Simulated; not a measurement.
**LiH (001) on Cr(100): work function and capacitance**

Wanted: Δφ, ε and EOT of LiH (001) on Cr(100).

Main program and level: unnamed code; plane-wave DFT, PBEsol, built-in PAW.

### Step 1. The structure

The cell holds 5 atoms: 5 Cr. Its edges and angles: a = 2.885 Å, b = 2.885 Å, c = 23.752 Å, α = 90.0°, β = 90.0°, γ = 90.0°. Vacuum lies along c.

### Step 2. The bare metal

The metal alone, strained to the film's lattice, gives the work function from which the change is counted. The dipole correction removes the false field that a one-sided slab makes across the periodic vacuum, so each face gets a flat vacuum level of its own.

input.yaml reads:

```yaml
crystal:
  lattice:
    - [2.88499567, 0.0, 0.0]
    - [0.0, 2.88499567, 0.0]
    - [0.0, 0.0, 23.7520193862]
  atoms:
    - { symbol: Cr, position: [0.0, 0.0, 0.3789151505] }
    - { symbol: Cr, position: [0.5, 0.5, 0.4394575752] }
    - { symbol: Cr, position: [0.0, 0.0, 0.5] }
    - { symbol: Cr, position: [0.5, 0.5, 0.5605424248] }
    - { symbol: Cr, position: [0.0, 0.0, 0.6210848495] }
kpoints:
  mp_grid: { grid: [12, 12, 1] }
hamiltonian:
  xc: pbesol
scf:
  occupations: { method: fermi_dirac, width: 0.1 }
  convergence: { dr2_threshold: 1.0e-09 }
efield:
  axis: 3
  dipole_correction: true
  ramp_position: 0.97
  ramp_width: 0.06
relax:
  f_tol: 0.01
  max_steps: 90
  constraints: [{ sites: [0, 1] }]
output:
  write_potential: true
  write_density: true
  volumetric_format: npy
```

Command:

```bash
$ dft run input.yaml --threads 4 --pin off --max-ram 6144MiB --backend cpu --events-out ev --progress --plain --runs-dir out
```

Numbers of over 12 decimals in the logs are rounded to 6 here.

Output:

```text
Engine: dft, aarch64-unknown-linux-gnu
Pseudopotentials: kind: paw
Pseudopotential: Cr, paw, valence charge 14, recommended cutoff 420 eV (normal), Cr.paw
Functional definition: PBEsol
  exchange = pbesol_x
  correlation = pbesol_c
Crystal: 5 atoms, lattice volume = 197.693 Å³
Basis set: ecut = 420 eV, 3843 PW (Γ), exchange–correlation on 40×40×320 points (8 copies of the dense FFT grid, shifted against one another)
Bands: 42, of which v1, the nominal top of the filled ones, is band 35 counted from 1 (34 counted from 0)
Symmetry: 8 space group operations
k-points: 28 of 144
Non-local potential: Cr, projectors of the file, l = 0: 3, l = 1: 2, l = 2: 3, l = 3: 1
PAW form: soft (Blöchl's): semilocal exchange-correlation on the pseudo side does not see the compensation charge
PAW frozen core: Cr, regenerated for the run's functional, and the local potential with it (the file was generated under x = pbe(κ = 0.804, μ = 0.219515), c = pbe(β = 0.066725))
PAW one-centre angular grid: Cr, 590 points (default); XC on 64 Gauss nodes
Initial density: superposition of atomic densities (neutral atoms: chi_scale 0, normalization atom), corrected by the library's trained network
Initial wavefunctions: pseudopotential atomic-orbital guess
Functional: x = pbesol(κ = 0.804, μ = 0.123457), c = pbesol(β = 0.046)
SCF iter   1: F=—  HF=-16741.356856 eV  |F-HF|=—  |Δ(HF+E_count)|=         —  Δρ=1.22e-2  dr2=5.42e-1  ethr=1.77e-3  p=-0.000 e·Å  D=-1.72e-14 V/Å  ΔV_dip=0.00 eV  dr2_dipole=9.54e-8  V_vac-E_F(+/−)=3.91/3.91 eV  ⟨swp⟩=7.7  Hψ=5101  notcnv=0
efield: sawtooth ramp at fractional position 0.9700 (set: `efield.ramp_position`, or a place that a band, a saddle search or an elastic batch's reference lends), width 0.0600; the density the first Hamiltonian is built on has a dipole p = -0.000 e·Å; the dipole correction subtracts the counter field D = -1.72e-14 V/Å, which shifts the + side's vacuum level by +0.00 eV against the − side's; the planar-averaged density in the ramp window peaks in size at 7.7e-6 e/Å³
preconditioner: auto → LDOS  [metal: Δε(μ)=0.010 eV  Ē_g=2.792 eV  σ=0.100 eV  W_gap=0.02  n_scr=36 (ndim 8)  ℏωp=14.5 eV  f_vac=0.610  D(μ)=8.53/eV (n_scr^D=72)  β→1.0]
SCF iter   2: F=—  HF=-16741.370840 eV  |F-HF|=—  |Δ(HF+E_count)|=   1.40e-2  Δρ=1.32e-2  dr2=3.38e-1  ethr=7.74e-4  p=0.000 e·Å  D=2.18e-5 V/Å  ΔV_dip=-0.00 eV  dr2_dipole=2.48e-7  V_vac-E_F(+/−)=4.06/4.06 eV  ⟨swp⟩=2.6  Hψ=2174  notcnv=0
SCF iter   3: F=—  HF=-16741.327066 eV  |F-HF|=—  |Δ(HF+E_count)|=   4.38e-2  Δρ=1.36e-3  dr2=6.26e-3  ethr=4.82e-4  p=0.000 e·Å  D=1.10e-5 V/Å  ΔV_dip=-0.00 eV  dr2_dipole=4.76e-8  V_vac-E_F(+/−)=4.04/4.04 eV  ⟨swp⟩=2.2  Hψ=1744  notcnv=0
SCF iter   4: F=—  HF=-16741.326523 eV  |F-HF|=—  |Δ(HF+E_count)|=   5.43e-4  Δρ=8.74e-4  dr2=2.56e-3  ethr=8.94e-6  p=0.000 e·Å  D=6.20e-6 V/Å  ΔV_dip=-0.00 eV  dr2_dipole=6.10e-9  V_vac-E_F(+/−)=4.08/4.08 eV  ⟨swp⟩=2.8  Hψ=1933  notcnv=0
SCF iter   5: F=—  HF=-16741.326334 eV  |F-HF|=—  |Δ(HF+E_count)|=   1.89e-4  Δρ=2.75e-4  dr2=4.01e-4  ethr=3.66e-6  p=0.000 e·Å  D=4.28e-6 V/Å  ΔV_dip=-0.00 eV  dr2_dipole=1.01e-9  V_vac-E_F(+/−)=4.11/4.11 eV  ⟨swp⟩=2.1  Hψ=1539  notcnv=0
SCF iter   6: F=—  HF=-16741.326362 eV  |F-HF|=—  |Δ(HF+E_count)|=   2.85e-5  Δρ=2.02e-4  dr2=9.10e-5  ethr=5.72e-7  p=0.000 e·Å  D=1.62e-6 V/Å  ΔV_dip=-0.00 eV  dr2_dipole=6.00e-10  V_vac-E_F(+/−)=4.15/4.15 eV  ⟨swp⟩=2.7  Hψ=2184  notcnv=0
SCF iter   7: F=—  HF=-16741.326479 eV  |F-HF|=—  |Δ(HF+E_count)|=   1.17e-4  Δρ=1.69e-4  dr2=6.91e-5  ethr=1.30e-7  p=0.000 e·Å  D=7.24e-7 V/Å  ΔV_dip=-0.00 eV  dr2_dipole=9.35e-13  V_vac-E_F(+/−)=4.16/4.16 eV  ⟨swp⟩=2.5  Hψ=1872  notcnv=0
SCF iter   8: F=—  HF=-16741.326480 eV  |F-HF|=—  |Δ(HF+E_count)|=   5.43e-7  Δρ=4.12e-5  dr2=5.44e-6  ethr=9.87e-8  p=0.000 e·Å  D=4.15e-7 V/Å  ΔV_dip=-0.00 eV  dr2_dipole=1.52e-11  V_vac-E_F(+/−)=4.17/4.17 eV  ⟨swp⟩=1.8  Hψ=1325  notcnv=0
SCF iter   9: F=—  HF=-16741.326469 eV  |F-HF|=—  |Δ(HF+E_count)|=   1.03e-5  Δρ=2.26e-5  dr2=1.25e-6  ethr=7.76e-9  p=0.000 e·Å  D=2.36e-7 V/Å  ΔV_dip=-0.00 eV  dr2_dipole=2.39e-12  V_vac-E_F(+/−)=4.17/4.17 eV  ⟨swp⟩=2.0  Hψ=1604  notcnv=0
SCF iter  10: F=—  HF=-16741.326470 eV  |F-HF|=—  |Δ(HF+E_count)|=   2.12e-7  Δρ=5.90e-6  dr2=8.46e-8  ethr=1.79e-9  p=0.000 e·Å  D=1.06e-7 V/Å  ΔV_dip=-0.00 eV  dr2_dipole=1.42e-15  V_vac-E_F(+/−)=4.17/4.17 eV  ⟨swp⟩=2.0  Hψ=1541  notcnv=0
SCF iter  11: F=—  HF=-16741.326470 eV  |F-HF|=—  |Δ(HF+E_count)|=   3.35e-8  Δρ=1.42e-6  dr2=4.29e-9  ethr=1.21e-10  p=0.000 e·Å  D=3.68e-8 V/Å  ΔV_dip=-0.00 eV  dr2_dipole=6.45e-13  V_vac-E_F(+/−)=4.17/4.17 eV  ⟨swp⟩=2.4  Hψ=1806  notcnv=0
SCF iter  12: F=-16741.326470 eV  HF=-16741.326470 eV  |F-HF|=2.03e-9  |Δ(HF+E_count)|=   3.34e-9  Δρ=5.40e-7  dr2=6.56e-10  ethr=1.43e-12  p=0.000 e·Å  D=2.24e-8 V/Å  ΔV_dip=-0.00 eV  dr2_dipole=9.65e-15  V_vac-E_F(+/−)=4.17/4.17 eV  ⟨swp⟩=9.7  Hψ=7528  notcnv=0
SCF 1 converged in 12 iterations: F = -16741.326470 eV  dr2 = 6.56e-10
  greatest PAW one-centre occupation: 1.000 electrons in one spin orbital (limit 2), on the Cr atom at site 2 (counted from 0), in its partial waves of l = 0
relax step   1: F+E_penalty+E_count = -16741.32646954 eV  Δ(F+E_penalty+E_count) = +0.000e0 eV  max|allowed force component| = 1.804e0 eV/Å  Δτ_max = 0.0000 Å  (12 SCF iters, accepted)
Initial density: handed on by an earlier stage of this run
Initial wavefunctions: those handed on with the density
SCF iter   1: F=—  HF=-16741.791385 eV  |F-HF|=—  |Δ(HF+E_count)|=         —  Δρ=3.99e-2  dr2=1.05e1  ethr=3.10e-3  p=-0.000 e·Å  D=-2.07e-7 V/Å  ΔV_dip=0.00 eV  dr2_dipole=2.00e0  V_vac-E_F(+/−)=4.12/4.12 eV  ⟨swp⟩=4.3  Hψ=3042  notcnv=0
efield: sawtooth ramp at fractional position 0.9700 (set: `efield.ramp_position`, or a place that a band, a saddle search or an elastic batch's reference lends), width 0.0600; the density the first Hamiltonian is built on has a dipole p = -0.000 e·Å; the dipole correction subtracts the counter field D = -2.07e-7 V/Å, which shifts the + side's vacuum level by +0.00 eV against the − side's; the planar-averaged density in the ramp window peaks in size at 3.8e-6 e/Å³
preconditioner: auto → LDOS  [metal: Δε(μ)=0.011 eV  Ē_g=2.919 eV  σ=0.100 eV  W_gap=0.03  n_scr=36 (ndim 8)  ℏωp=14.5 eV  f_vac=0.617  D(μ)=8.88/eV (n_scr^D=72)  β→1.0]
SCF iter   2: F=—  HF=-16741.663466 eV  |F-HF|=—  |Δ(HF+E_count)|=   1.28e-1  Δρ=2.89e-2  dr2=2.27e0  ethr=3.10e-3  p=0.006 e·Å  D=5.27e-3 V/Å  ΔV_dip=-0.13 eV  dr2_dipole=2.58e-2  V_vac-E_F(+/−)=4.07/4.20 eV  ⟨swp⟩=2.0  Hψ=1630  notcnv=0
[...]
SCF iter  12: F=—  HF=-16741.625359 eV  |F-HF|=—  |Δ(HF+E_count)|=   3.49e-8  Δρ=2.64e-6  dr2=2.27e-8  ethr=1.91e-10  p=0.002 e·Å  D=2.06e-3 V/Å  ΔV_dip=-0.05 eV  dr2_dipole=2.59e-9  V_vac-E_F(+/−)=4.13/4.18 eV  ⟨swp⟩=2.0  Hψ=1400  notcnv=0
SCF iter  13: F=—  HF=-16741.625359 eV  |F-HF|=—  |Δ(HF+E_count)|=   2.24e-8  Δρ=8.78e-7  dr2=2.22e-9  ethr=3.25e-11  p=0.002 e·Å  D=2.06e-3 V/Å  ΔV_dip=-0.05 eV  dr2_dipole=1.89e-12  V_vac-E_F(+/−)=4.13/4.18 eV  ⟨swp⟩=1.9  Hψ=1422  notcnv=0
SCF iter  14: F=-16741.625359 eV  HF=-16741.625359 eV  |F-HF|=2.80e-10  |Δ(HF+E_count)|=  6.91e-10  Δρ=3.52e-7  dr2=3.74e-10  ethr=1.43e-12  p=0.002 e·Å  D=2.05e-3 V/Å  ΔV_dip=-0.05 eV  dr2_dipole=8.21e-13  V_vac-E_F(+/−)=4.13/4.18 eV  ⟨swp⟩=8.8  Hψ=6852  notcnv=0
SCF 3 converged in 14 iterations: F = -16741.625359 eV  dr2 = 3.74e-10
relax step   3: F+E_penalty+E_count = -16741.62535935 eV  Δ(F+E_penalty+E_count) = -7.297e-2 eV  max|allowed force component| = 3.186e-1 eV/Å  Δτ_max = 0.1572 Å  (14 SCF iters, accepted)
[...]
relax step   4: F+E_penalty+E_count = -16741.62942025 eV  Δ(F+E_penalty+E_count) = -4.061e-3 eV  max|allowed force component| = 5.113e-2 eV/Å  Δτ_max = 0.0167 Å  (11 SCF iters, accepted)
[...]
relax step   5: F+E_penalty+E_count = -16741.62964132 eV  Δ(F+E_penalty+E_count) = -2.211e-4 eV  max|allowed force component| = 1.408e-2 eV/Å  Δτ_max = 0.0081 Å  (11 SCF iters, accepted)
SCF iter   1: F=—  HF=-16741.629531 eV  |F-HF|=—  |Δ(HF+E_count)|=         —  Δρ=5.34e-4  dr2=2.56e-3  ethr=2.90e-5  p=0.002 e·Å  D=2.27e-3 V/Å  ΔV_dip=-0.05 eV  dr2_dipole=5.81e-4  V_vac-E_F(+/−)=4.13/4.18 eV  ⟨swp⟩=1.1  Hψ=1627  notcnv=0
efield: sawtooth ramp at fractional position 0.9700 (set: `efield.ramp_position`, or a place that a band, a saddle search or an elastic batch's reference lends), width 0.0600; the density the first Hamiltonian is built on has a dipole p = 0.002 e·Å; the dipole correction subtracts the counter field D = 2.27e-3 V/Å, which shifts the + side's vacuum level by -0.05 eV against the − side's; the planar-averaged density in the ramp window peaks in size at 1.4e-5 e/Å³
preconditioner: auto → LDOS  [metal: Δε(μ)=0.008 eV  Ē_g=2.958 eV  σ=0.100 eV  W_gap=0.02  n_scr=36 (ndim 8)  ℏωp=14.5 eV  f_vac=0.626  D(μ)=8.53/eV (n_scr^D=72)  β→1.0]
SCF iter   2: F=—  HF=-16741.629486 eV  |F-HF|=—  |Δ(HF+E_count)|=   4.52e-5  Δρ=2.48e-4  dr2=2.01e-4  ethr=3.65e-6  p=0.003 e·Å  D=2.32e-3 V/Å  ΔV_dip=-0.06 eV  dr2_dipole=1.62e-5  V_vac-E_F(+/−)=4.13/4.18 eV  ⟨swp⟩=1.0  Hψ=1400  notcnv=0
SCF iter   3: F=—  HF=-16741.629502 eV  |F-HF|=—  |Δ(HF+E_count)|=   1.59e-5  Δρ=3.66e-4  dr2=3.19e-4  ethr=2.87e-7  p=0.003 e·Å  D=2.33e-3 V/Å  ΔV_dip=-0.06 eV  dr2_dipole=4.26e-7  V_vac-E_F(+/−)=4.13/4.18 eV  ⟨swp⟩=2.5  Hψ=2034  notcnv=0
SCF iter   4: F=—  HF=-16741.629483 eV  |F-HF|=—  |Δ(HF+E_count)|=   1.90e-5  Δρ=1.08e-4  dr2=3.01e-5  ethr=2.87e-7  p=0.003 e·Å  D=2.31e-3 V/Å  ΔV_dip=-0.05 eV  dr2_dipole=9.13e-7  V_vac-E_F(+/−)=4.13/4.18 eV  ⟨swp⟩=2.0  Hψ=1529  notcnv=0
SCF iter   5: F=—  HF=-16741.629665 eV  |F-HF|=—  |Δ(HF+E_count)|=   1.83e-4  Δρ=1.49e-5  dr2=7.06e-7  ethr=4.31e-8  p=0.003 e·Å  D=2.31e-3 V/Å  ΔV_dip=-0.05 eV  dr2_dipole=1.10e-7  V_vac-E_F(+/−)=4.13/4.18 eV  ⟨swp⟩=1.9  Hψ=1541  notcnv=0
SCF iter   6: F=—  HF=-16741.629654 eV  |F-HF|=—  |Δ(HF+E_count)|=   1.16e-5  Δρ=6.61e-6  dr2=1.06e-7  ethr=1.01e-9  p=0.003 e·Å  D=2.30e-3 V/Å  ΔV_dip=-0.05 eV  dr2_dipole=2.90e-9  V_vac-E_F(+/−)=4.13/4.18 eV  ⟨swp⟩=2.1  Hψ=1651  notcnv=0
SCF iter   7: F=—  HF=-16741.629654 eV  |F-HF|=—  |Δ(HF+E_count)|=   1.09e-7  Δρ=2.70e-6  dr2=2.91e-8  ethr=1.52e-10  p=0.003 e·Å  D=2.29e-3 V/Å  ΔV_dip=-0.05 eV  dr2_dipole=1.29e-9  V_vac-E_F(+/−)=4.13/4.18 eV  ⟨swp⟩=2.1  Hψ=1643  notcnv=0
SCF iter   8: F=—  HF=-16741.629654 eV  |F-HF|=—  |Δ(HF+E_count)|=   6.69e-9  Δρ=1.03e-6  dr2=3.12e-9  ethr=4.16e-11  p=0.002 e·Å  D=2.29e-3 V/Å  ΔV_dip=-0.05 eV  dr2_dipole=7.74e-11  V_vac-E_F(+/−)=4.13/4.18 eV  ⟨swp⟩=2.4  Hψ=1752  notcnv=0
SCF iter   9: F=-16741.629654 eV  HF=-16741.629654 eV  |F-HF|=2.31e-9  |Δ(HF+E_count)|=   3.49e-9  Δρ=4.19e-7  dr2=4.81e-10  ethr=1.43e-12  p=0.002 e·Å  D=2.28e-3 V/Å  ΔV_dip=-0.05 eV  dr2_dipole=1.22e-11  V_vac-E_F(+/−)=4.13/4.18 eV  ⟨swp⟩=8.9  Hψ=7065  notcnv=0
SCF 6 converged in 9 iterations: F = -16741.629654 eV  dr2 = 4.81e-10
relax step   6: F+E_penalty+E_count = -16741.62965393 eV  Δ(F+E_penalty+E_count) = -1.261e-5 eV  max|allowed force component| = 2.635e-4 eV/Å  Δτ_max = 0.0018 Å  (9 SCF iters, accepted)
NSCF: frozen V_eff on 28 k-points
the band table was solved once a step of the walk had ended and its energy, with any forces and stress, was formed, with the checks that follow a solve (5360 applications of the Hamiltonian). They found nothing against the state; the energy, forces and stress were not computed again (output.eigenvalues in the input reference)
WARN: The output density's exchange-correlation potential varies sharply where the density is thin. Do not read a vacuum level from v_tot or v_xc, or from such a field of the output density. On a cell that repeats whose density bears no net charge and no dipole along the vacuum's axis use v_es (v_loc + v_h of the components); under efield.dipole_correction with no amplitude use v_es + v_field, which holds any externa [...]
SCF converged after 9 iterations
Free energy (F): -16741.629654 eV
Harris-Foulkes:  -16741.629654 eV  (|F-HF|=2.31e-9)
Internal energy: -16741.356751 eV  (E = F + TS)
E sigma→0 (E₀):  -16741.493203 eV
Entropy (-TS):   -0.272903 eV (-54.581 meV/atom)
Fermi energy:    2.814068 eV
Dipole field:    D = 0.002278 V/Å  (p = 0.002489 e·Å, saw-weighted, corrected)
Work function:   Φ+ = 4.1304 eV   Φ− = 4.1845 eV
Levels:          The Fermi level and band energies are counted from a zero that moves with the ramp; work functions are not
--- Per-component energies (eV) ---
  E_band       = -1864.259802
  E_kinetic    = 1712.955552
  E_local      = -113854.756282  (includes V_loc(G=0)·N_el)
  E_nonlocal   = 406.016728
  E_hartree    = 55977.636829
  E_xc         = -689.971941
  E_vxc        = -883.768331  (∫ρ·V_xc dr)
  E_paw        = -5838.799822  (= ΣΔE_a)
  E_vpaw       = -1200.002744  (= ΣTr[D̂ρ^β])
  E_aug_tail   = 0.001755  (compensation charges beyond the density's cutoff)
  E_efield     = 0.000003  (sawtooth field / dipole correction)
  E_vefield    = 0.016991  (∫n·V_field dr)
  E_ewald      = 45544.760430
  E_core_change = 0.799998  (= ΣΔE_core)
  E_smearing   = -0.272903  (= −TS)
  E_closure    = -0.000000  (closes the sum)
  Σ components = -16741.629654   (vs F -16741.629654, Δ=0.00e0)
--- Forces (eV/Å), atoms counted from 1 ---
  atom   1  Cr    -0.00000000     0.00000000     1.30336506
  atom   2  Cr    -0.00000000     0.00000000    -1.30303084
  atom   3  Cr     0.00000000     0.00000000    -0.00009351
  atom   4  Cr     0.00000000     0.00000000    -0.00026354
  atom   5  Cr    -0.00000000     0.00000000     0.00001825
  max |Σ_I F_I| component: 4.58e-6 eV/Å
--- Band table (eV; the first three rows and the last of 28) ---
  k-point 0: bands = [... 31 lower, 2.2890, 2.2890, 2.4894, 2.6221, 2.6651, 2.7192, 2.7192, 3.0004, ... 3 higher]
  k-point 1: bands = [... 31 lower, 2.2199, 2.3470, 2.4918, 2.5093, 2.6553, 2.9345, 2.9477, 3.2052, ... 3 higher]
  k-point 2: bands = [... 31 lower, 2.0764, 2.2750, 2.3849, 2.4384, 2.9162, 3.1697, 3.2554, 3.2600, ... 3 higher]
  k-point 27: bands = [... 31 lower, 1.8475, 1.8475, 3.5615, 3.7607, 3.9447, 3.9861, 3.9861, 4.2131, ... 3 higher]
--- Relaxed structure (6 steps of the walk, 6 accepted, 0 SCFs on fresh bases) ---
  F+E_penalty+E_count = -16741.62965393 eV   max|allowed force component| = 2.635e-4 eV/Å
  atoms:
    - { symbol: Cr, position: [0.0, 0.0, 0.3789151505] }
    - { symbol: Cr, position: [0.5, 0.5, 0.439458] }
    - { symbol: Cr, position: [0, 0.0, 0.495133] }
    - { symbol: Cr, position: [0.5, 0.5, 0.557368] }
    - { symbol: Cr, position: [0, 0.0, 0.606704] }
```

Run time: 34 s. Hardware: 4 threads of Arm Neoverse V2, shared host; peak memory 0.62 GiB.

This run has no spin polarisation, although Cr can carry a moment.

The steps of the relaxation:

```
step  energy less that of the first step (eV)  largest force component (eV/Å)
   1                                   0.0000                          1.8035
   2                                  -0.2259                          0.8565
   3                                  -0.2989                          0.3186
   4                                  -0.3030                          0.0511
   5                                  -0.3032                          0.0141
   6                                  -0.3032                          0.0003
```

Forces are held to the 8 operations that the run works with; a distortion that breaks them can't arise in this run.

The atoms that moved most (Å):

```
atom     dx     dy      dz  length
 Cr5  0.000  0.000  -0.342   0.342
 Cr3  0.000  0.000  -0.116   0.116
 Cr4  0.000  0.000  -0.075   0.075
```

This step gave:

```yaml
energy_at_zero_smearing: -16741.4932 eV
work_function_upper_face: 4.130 eV
work_function_lower_face: 4.184 eV
dipole_along_the_normal: 0.002489 e·Å
step_between_the_vacuum_levels: -0.05408 eV
```

Running mean over 1.438 and then 2.04 Å of the planar mean; the ramp of the sawtooth is left out. Electron's electrostatic potential energy less the Fermi level against z:

```
z (Å)  electron's electrostatic potential energy less the Fermi level (eV)
  3.0                                                                 4.18
  3.5                                                                 4.18
  4.0                                                                 4.18
  4.5                                                                 4.18
  5.0                                                                 4.17
  5.5                                                                 4.14
  6.0                                                                 4.05
  6.5                                                                 3.77
  7.0                                                                 2.94
  7.5                                                                 1.07
  8.0                                                                -1.71
  8.5                                                                -4.76
  9.0                                                                -7.36
  9.5                                                                -9.04
 10.0                                                                -9.85
 10.5                                                                -10.2
 11.0                                                                -10.4
 11.5                                                                -10.3
 12.0                                                                -10.1
 12.5                                                                -10.1
 13.0                                                                -10.5
 13.5                                                                -10.8
 14.0                                                                -10.2
 14.5                                                                -8.06
 15.0                                                                -4.77
 15.5                                                                -1.28
 16.0                                                                 1.50
 16.5                                                                 3.15
 17.0                                                                 3.81
 17.5                                                                 4.03
 18.0                                                                 4.10
 18.5                                                                 4.12
 19.0                                                                 4.13
 19.5                                                                 4.13
 20.0                                                                 4.13
 20.5                                                                 4.13
```

The relaxation took 6 steps and lowered the energy by 0.30 eV; the largest force on the free atoms ends at 2.6e-4 eV/Å.

The work function of the upper face is 4.13 eV.

[end of part 1 of 5]

[Logs are printed without paths, hosts, clocks, repeated set-up lines and the standing remarks that a program may print on its own settings, such as how far it seeks lower states.]

[Hosts, paths, dates, database ids (printed as entryN), source tags and the programs' standing remarks are cut or masked in the printed files.]

[Maps of the electrostatic potential energy from the program leave out the sawtooth potential of an applied field or a dipole correction, so their vacuum need not be flat; planar profiles and work functions include it.]
